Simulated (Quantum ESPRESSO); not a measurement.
# CdF2 (Fm-3m): modes at Γ and the response to a field

Which modes does CdF2 (Fm-3m) have at the zone centre?

Program: Quantum ESPRESSO 7.5. Level of theory: DFT LDA, scalar-relativistic, plane waves, PseudoDojo norm-conserving pseudopotentials. Results are calculated unless marked as measured.

### Step 1. The starting structure

The structure is cubic, space group Fm-3m (No. 225). Conventional cell: a = 5.388 Å, b = 5.388 Å, c = 5.388 Å, α = 90.00°, β = 90.00°, γ = 90.00°. Nearest to Cd lie 8 F at 2.33 Å. Nearest to F lie 4 Cd at 2.33 Å. Farther neighbours and most contacts between anions are not listed.

### Step 2. A first look

A cheap run with smearing and empty bands tells whether the crystal has a gap, which decides between fixed occupations and smearing later on.

Input file probe.in:

```
&control
   calculation = 'scf'
   prefix = 'x'
   outdir = './tmp'
   pseudo_dir = './pseudo'
   tprnfor = .true.
   tstress = .true.
   verbosity = 'high'
/
&system
   ibrav = 2
   celldm(1) = 10.18184436
   nat = 3
   ntyp = 2
   ecutwfc = 112.0
   occupations = 'smearing'
   smearing = 'gaussian'
   degauss = 0.01
/
&electrons
   conv_thr = 1.0d-07
   mixing_beta = 0.7
   electron_maxstep = 100
/
ATOMIC_SPECIES
 Cd    112.4140  Cd.upf
 F      18.9984  F.upf
ATOMIC_POSITIONS crystal
 Cd     0.000000000   0.000000000   0.000000000
 F      0.750000000   0.750000000   0.750000000
 F      0.250000000   0.250000000   0.250000000
K_POINTS automatic
 6 6 6 0 0 0
```

The run is started by

```sh
OMP_NUM_THREADS=1 mpirun -n 4 pw.x -nk 4 -in probe.in > probe.out
```

The log of the run:

```text
[banners, grids, parts of the stress and lines that vanish by symmetry left out]
Program PWSCF v.7.5
     bravais-lattice index     =            2
     lattice parameter (alat)  =      10.1818  a.u.
[...]
kinetic-energy cutoff     =     112.0000  Ry
     charge density cutoff     =     448.0000  Ry
     scf convergence threshold =      1.0E-07
[...]
Exchange-correlation= SLA  PW   NOGX NOGC
                           (   1   4   0   0   0   0   0)
[...]
48 Sym. Ops., with inversion, found
[...]
(     0          1          0      )
                  (     0          0          1      )
[...]
(  0.0000000  1.0000000  0.0000000 )
                  (  0.0000000  0.0000000  1.0000000 )
[...]
(     1          0         -1      )
                  (     0          0         -1      )
[...]
(     0          1         -1      )
                  (     0          1          0      )
[...]
( -1.0000000  0.0000000  0.0000000 )
                  (  0.0000000  1.0000000  0.0000000 )
[...]
number of k points=    16  Gaussian smearing, width (Ry)=  0.0100
[...]
End of self-consistent calculation
[...]
the Fermi energy is     7.3026 ev
!    total energy              =    -449.01344863 Ry
[...]
convergence has been achieved in   7 iterations
[...]
atom    1 type  1   force =     0.00000000    0.00000000   -0.00000000
     atom    2 type  2   force =     0.00000000    0.00000000   -0.00000000
     atom    3 type  2   force =     0.00000000    0.00000000    0.00000000
[...]
Total force =     0.000000     Total SCF correction =     0.000000
[...]
total   stress  (Ry/bohr**3)                   (kbar)     P=      -56.83
[...]
XML data file, charge density, pseudopotentials, collected wavefunctions

   JOB DONE.
```

Wall time 6.2 s (4 MPI ranks of Arm Neoverse V2, shared host).

This step gave:

```yaml
volume_per_atom: 13.03 Å³
pressure: -5.683 GPa
gap_on_the_k_mesh: 2.840 eV
```

A gap of 2.8 eV opens on this mesh, so the crystal is taken as an insulator; the start stands at -5.7 GPa.

### Step 3. Relaxing the cell and atoms

The relaxation runs at a cutoff a fifth above that of the response, since stress converges more slowly with the basis than frequencies do. Forces and stress are brought to rest with tight thresholds.

Input file relax.in:

```
&control
   calculation = 'vc-relax'
   prefix = 'x'
   outdir = './tmp'
   pseudo_dir = './pseudo'
   tprnfor = .true.
   tstress = .true.
   forc_conv_thr = 2.0d-05
   etot_conv_thr = 1.0d-07
   nstep = 40
/
&system
   ibrav = 2
   celldm(1) = 10.18184436
   nat = 3
   ntyp = 2
   ecutwfc = 134
   occupations = 'fixed'
   nbnd = 19
/
&electrons
   conv_thr = 1.0d-11
   mixing_beta = 0.7
   electron_maxstep = 100
/
&ions
/
&cell
   press_conv_thr = 0.2
/
ATOMIC_SPECIES
 Cd    112.4140  Cd.upf
 F      18.9984  F.upf
ATOMIC_POSITIONS crystal
 Cd     0.000000000   0.000000000   0.000000000
 F      0.750000000   0.750000000   0.750000000
 F      0.250000000   0.250000000   0.250000000
K_POINTS automatic
 8 8 8 0 0 0
```

The run is started by

```sh
OMP_NUM_THREADS=1 mpirun -n 4 pw.x -nk 4 -in relax.in > relax.out
```

The log of the run:

```text
[banners, grids, parts of the stress and lines that vanish by symmetry left out]
[banner, memory and clock lines left out]
Program PWSCF v.7.5

[...]
kinetic-energy cutoff     =     134.0000  Ry
     charge density cutoff     =     536.0000  Ry
     scf convergence threshold =      1.0E-11
[...]
energy convergence thresh.=      1.0E-07
     force convergence thresh. =      2.0E-05
     press convergence thresh. =      2.0E-01
     Exchange-correlation= SLA  PW   NOGX NOGC
                           (   1   4   0   0   0   0   0)
[...]
48 Sym. Ops., with inversion, found
[...]
number of k points=    29
[...]
End of self-consistent calculation
[...]
highest occupied, lowest unoccupied level (ev):     6.0983    8.9193
!    total energy              =    -449.01350707 Ry
[...]
convergence has been achieved in  12 iterations
[...]
atom    1 type  1   force =     0.00000000    0.00000000    0.00000000
     atom    2 type  2   force =    -0.00000000   -0.00000000    0.00000000
     atom    3 type  2   force =     0.00000000    0.00000000    0.00000000
     Total force =     0.000000     Total SCF correction =     0.000000
[...]
total   stress  (Ry/bohr**3)                   (kbar)     P=      -56.76
[...]
number of bfgs steps    =   0
[...]
CELL_PARAMETERS (alat= 10.18184436)
[...]
ATOMIC_POSITIONS (crystal)
Cd               0.0000000000        0.0000000000        0.0000000000
F                0.7500000000        0.7500000000        0.7500000000
F                0.2500000000        0.2500000000        0.2500000000
[...]
New effective cutoffs (rho, wfc):  544.73  136.62
[...]
End of self-consistent calculation
[...]
highest occupied, lowest unoccupied level (ev):     6.5566    9.4820
!    total energy              =    -449.01565518 Ry
[...]
convergence has been achieved in   9 iterations
[...]
atom    1 type  1   force =    -0.00000000   -0.00000000   -0.00000000
     atom    2 type  2   force =     0.00000000   -0.00000000   -0.00000000
     atom    3 type  2   force =    -0.00000000    0.00000000   -0.00000000
     Total force =     0.000000     Total SCF correction =     0.000000
[...]
total   stress  (Ry/bohr**3)                   (kbar)     P=      -25.89
[...]
number of bfgs steps    =   1
[...]
CELL_PARAMETERS (alat= 10.18184436)
[...]
ATOMIC_POSITIONS (crystal)
Cd              -0.0000000000       -0.0000000000        0.0000000000
[...]
New effective cutoffs (rho, wfc):  553.43  138.80
[...]
End of self-consistent calculation
[...]
highest occupied, lowest unoccupied level (ev):     6.9443    9.9560
!    total energy              =    -449.01614000 Ry
[...]
convergence has been achieved in  10 iterations
[...]
atom    1 type  1   force =     0.00000000   -0.00000000    0.00000000
     atom    2 type  2   force =     0.00000000   -0.00000000    0.00000000
     atom    3 type  2   force =    -0.00000000    0.00000000   -0.00000000
     Total force =     0.000000     Total SCF correction =     0.000000
[...]
total   stress  (Ry/bohr**3)                   (kbar)     P=        2.86
[...]
number of bfgs steps    =   2
[...]
CELL_PARAMETERS (alat= 10.18184436)
[...]
ATOMIC_POSITIONS (crystal)
[...]
New effective cutoffs (rho, wfc):  552.56  138.58
[...]
End of self-consistent calculation
[...]
highest occupied, lowest unoccupied level (ev):     6.9056    9.9088
!    total energy              =    -449.01614543 Ry
[...]
convergence has been achieved in   8 iterations
[...]
atom    1 type  1   force =     0.00000000    0.00000000    0.00000000
     atom    2 type  2   force =     0.00000000    0.00000000   -0.00000000
     atom    3 type  2   force =    -0.00000000   -0.00000000    0.00000000
     Total force =     0.000000     Total SCF correction =     0.000000
[...]
total   stress  (Ry/bohr**3)                   (kbar)     P=       -0.12
[...]
number of bfgs steps    =   3
[...]
small trust_radius: resetting bfgs history
[...]
CELL_PARAMETERS (alat= 10.18184436)
[...]
ATOMIC_POSITIONS (crystal)
[...]
New effective cutoffs (rho, wfc):  552.59  138.59
[...]
End of self-consistent calculation
[...]
highest occupied, lowest unoccupied level (ev):     6.9066    9.9100
!    total energy              =    -449.01614544 Ry
[...]
convergence has been achieved in   5 iterations
[...]
atom    1 type  1   force =    -0.00000000    0.00000000    0.00000000
     atom    2 type  2   force =     0.00000000   -0.00000000    0.00000000
     atom    3 type  2   force =    -0.00000000   -0.00000000   -0.00000000
     Total force =     0.000000     Total SCF correction =     0.000000
[...]
total   stress  (Ry/bohr**3)                   (kbar)     P=       -0.04
[...]
bfgs converged in   5 scf cycles and   4 bfgs steps
[...]
End of BFGS Geometry Optimization
     Final enthalpy           =    -449.0161454430 Ry
     File ./tmp/x.bfgs deleted, as requested
[...]
CELL_PARAMETERS (alat= 10.18184436)
[...]
ATOMIC_POSITIONS (crystal)
[...]
F                0.7500000000        0.7500000000        0.7500000000
F                0.2500000000        0.2500000000        0.2500000000
[...]
Final scf calculation at the relaxed structure.
[...]
kinetic-energy cutoff     =     134.0000  Ry
     charge density cutoff     =     536.0000  Ry
     scf convergence threshold =      1.0E-13
[...]
press convergence thresh. =      2.0E-01
     Exchange-correlation= SLA  PW   NOGX NOGC
                           (   1   4   0   0   0   0   0)
[...]
48 Sym. Ops., with inversion, found
[...]
number of k points=    29
[...]
End of self-consistent calculation
[...]
highest occupied, lowest unoccupied level (ev):     6.9066    9.9100
!    total energy              =    -449.01613078 Ry
[...]
convergence has been achieved in  14 iterations
[...]
atom    1 type  1   force =     0.00000000    0.00000000    0.00000000
     atom    2 type  2   force =    -0.00000000   -0.00000000   -0.00000000
     atom    3 type  2   force =     0.00000000    0.00000000    0.00000000
     Total force =     0.000000     Total SCF correction =     0.000000
[...]
total   stress  (Ry/bohr**3)                   (kbar)     P=       -0.04
[...]
XML data file, charge density, pseudopotentials, collected wavefunctions
```

Run time: 1.9 min. Hardware: 4 MPI ranks; 7.6 min of CPU time.

Relaxation path:

```tsv
step	energy less that of the first step (eV)	largest force (eV/Å)	pressure (GPa)	volume (Å³)
1	0.0000	0.0000	-5.68	39.10
2	-0.0292	0.0000	-2.59	37.98
3	-0.0358	0.0000	0.29	37.09
4	-0.0359	0.0000	-0.01	37.18
5	-0.0359	0.0000	0.00	37.18
6	-0.0357	0.0000	0.00	37.18
```

```tsv
conventional cell, symmetrised	before	after	change
a (Å)	5.388	5.298	-1.7 %
b (Å)	5.388	5.298	-1.7 %
c (Å)	5.388	5.298	-1.7 %
volume (Å³/atom)	13.03	12.39	-4.9 %
```

The relaxed structure:

```
Cd F
1.0
    -2.64898    0.00000    2.64898
     0.00000    2.64898    2.64898
    -2.64898    2.64898    0.00000
Cd F
1 2
Direct
  0.00000 0.00000 0.00000
  0.75000 0.75000 0.75000
  0.25000 0.25000 0.25000
```

The last row of the table of steps is pw.x's closing run on a basis chosen anew for the final cell, so its energy can jump.

Read from the output:

```
volume per atom   : 12.39 Å³
pressure          : -0.004 GPa
gap on the k-mesh : 3.003 eV
```

The volume changes by -4.9 % from the cell with which this run began.

### Step 4. Self-consistent run for the response

Perturbation theory inherits every error of the wavefunctions, so the threshold is set near the limit of the arithmetic. With a gap, occupations are fixed, which also allows the response to an electric field.

Input file scf.in:

```
&control
   calculation = 'scf'
   prefix = 'x'
   outdir = './tmp'
   pseudo_dir = './pseudo'
   tprnfor = .true.
   tstress = .true.
/
&system
   ibrav = 2
   celldm(1) = 10.01170902
   nat = 3
   ntyp = 2
   ecutwfc = 112.0
   occupations = 'fixed'
   nbnd = 19
/
&electrons
   conv_thr = 1.0d-12
   mixing_beta = 0.7
   electron_maxstep = 100
/
ATOMIC_SPECIES
 Cd    112.4140  Cd.upf
 F      18.9984  F.upf
ATOMIC_POSITIONS crystal
 Cd     0.000000000   0.000000000   0.000000000
 F      0.750000000   0.750000000   0.750000000
 F      0.250000000   0.250000000   0.250000000
K_POINTS automatic
 8 8 8 0 0 0
```

The run is started by

```sh
OMP_NUM_THREADS=1 mpirun -n 4 pw.x -nk 4 -in scf.in > scf.out
```

The log of the run:

```text
[banners, grids, parts of the stress and lines that vanish by symmetry left out]
[banner, memory and clock lines left out]
Program PWSCF v.7.5

[...]
kinetic-energy cutoff     =     112.0000  Ry
     charge density cutoff     =     448.0000  Ry
     scf convergence threshold =      1.0E-12
[...]
Exchange-correlation= SLA  PW   NOGX NOGC
                           (   1   4   0   0   0   0   0)
[...]
48 Sym. Ops., with inversion, found
[...]
number of k points=    29
[...]
End of self-consistent calculation
[...]
highest occupied, lowest unoccupied level (ev):     6.9066    9.9100
!    total energy              =    -449.01607396 Ry
[...]
convergence has been achieved in  12 iterations
[...]
atom    1 type  1   force =     0.00000000   -0.00000000    0.00000000
     atom    2 type  2   force =     0.00000000    0.00000000   -0.00000000
     atom    3 type  2   force =     0.00000000    0.00000000    0.00000000
     Total force =     0.000000     Total SCF correction =     0.000000
[...]
total   stress  (Ry/bohr**3)                   (kbar)     P=        0.07
[...]
XML data file, charge density, pseudopotentials, collected wavefunctions
```

Run time: 14 s. Hardware: 4 MPI ranks.

Read from the output:

- pressure: 0.007000 GPa

The cell stands at 0.0070 GPa, close enough for phonons.

[end of part 1 of 4]

[Host names and launcher messages were left out of these logs when they were recorded.]

[Logs are printed without paths, hosts, clocks, repeated set-up lines and the standing remarks that a program may print on its own settings, such as how far it seeks lower states.]

[Hosts, paths, dates, database ids (printed as entryN), source tags and the programs' standing remarks are cut or masked in the printed files.]
